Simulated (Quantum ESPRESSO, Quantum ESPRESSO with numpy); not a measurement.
## Al3GaN4 (alloy, x = 0.25, one random ordering in a cell of 16 atoms, cell built by hand): Seebeck coefficient, 600 K against p-type doping, fitted and tested on a withheld row

The structure was built from a prototype and need not be the compound's stable phase.

System: Al3GaN4 (alloy, x = 0.25, one random ordering in a cell of 16 atoms, cell built by hand), 3 Al, 1 Ga and 4 N in the cell, space group Amm2. Cell as run: a = 3.120, b = 5.397, c = 5.397 Å, angles 70.6, 90.0, 90.0°, 8 atoms.

Method: DFT PBEsol, scalar-relativistic, plane waves, GBRV ultrasoft pseudopotentials (Quantum ESPRESSO 7.5). Settings shared by all rows: cutoff 45 Ry. At 300 K and 1e18 cm⁻³ the holes give a Lorenz number of 2.42e-8 V²/K², against 1.86e-8 for one parabolic band: non-parabolic or further bands raise it, and so does an edge that the interpolation resolves poorly, so the value is rough. At 300 K and 1e18 cm⁻³ the electrons give a Lorenz number of 2.16e-8 V²/K², against 1.86e-8 for one parabolic band: non-parabolic or further bands raise it, and so does an edge that the interpolation resolves poorly, so the value is rough. Semilocal functionals usually give gaps that are too small, and light masses that are too light along with them. Spin–orbit coupling is left out, which can shift and split bands of the heavier elements.

Mean of the diagonal.

The table, with one value held back:

```csv
p-type doping (cm⁻³),"Seebeck coefficient, 600 K (μV/K)"
1.000e17,972.9
1.000e18,774.5
3.000e18,679.9
1.000e19,576.4
3.000e19,?
1.000e20,380.6
3.000e20,290.8
1.000e21,197.7
```

Q: Fit the rows given and predict the Seebeck coefficient, 600 K at p-type doping = 3.000e19 cm⁻³.

**Law.** For a non-degenerate semiconductor the Seebeck coefficient moves by (k/e) ln 10 = 198 μV/K for each decade of carriers, a straight line in log10 n. Only rows with |S| over 200 μV/K (a picked bound, near the onset of degeneracy) and past any maximum of |S| are used. In symbols, S = c0 + c1 log10 n, with Seebeck coefficient, 600 K in μV/K.

**Fit.** Least squares on 6 rows: the means are 18.8257 for log10 n and 612.517 for the value; the sums about the means are Sxx = 8.27271 and Sxy = -1625.08. So c1 = Sxy/Sxx = -196.439 and c0 = 612.517 − c1 × 18.8257 = 4310.62.

```csv
p-type doping (cm⁻³),log10 n,computed,fit,computed − fit
1.000e17,17,972.9,971.16,1.74
1.000e18,18,774.5,774.72,-0.22
3.000e18,18.477,679.9,681.02,-1.12
1.000e19,19,576.4,578.28,-1.88
1.000e20,20,380.6,381.84,-1.24
3.000e20,20.477,290.8,288.14,2.66
```

The slope is -196 μV/K a decade, 99 % of the non-degenerate 198.

**Prediction.** At p-type doping = 3.000e19 cm⁻³, log10 n = 19.477, so the law predicts 484.58 μV/K. The computed value is 482.3 μV/K, 2.28 below the prediction (0.5 % of it). The row lies between fitted rows, so this is an interpolation. The miss is 1.4 times the rms residual of the fit, 1.66.

Measured cost of this study's runs, whether or not they are used above (Quantum ESPRESSO's pw.x, PBEsol, Al3GaN4, 8 atoms, cutoff 45 Ry), all on 4 MPI ranks of Arm Neoverse V1, shared host:

| run | k-mesh | dense mesh | runs | wall time |
| --- | --- | --- | --- | --- |
| SCF | 6×4×4 | – | 2 | 14 to 19 s each |
| cell relaxation | 6×4×4 | – | 1 | 1.7 min |
| states at fixed density | 14×8×8 | 14×8×8 | 1 | 80 s |
| bands at fixed density | – | – | 2 | 43 to 62 s each |

Each time is that of one step. Some steps read the files of earlier runs, which need not all be listed here.

[Launcher and loader lines and one remark on files are left out of these logs.]

[Logs are printed without paths, hosts, clocks, repeated set-up lines and the standing remarks that a program may print on its own settings, such as how far it seeks lower states.]

[Hosts, paths, dates, database ids (printed as entryN), source tags and the programs' standing remarks are cut or masked in the printed files.]
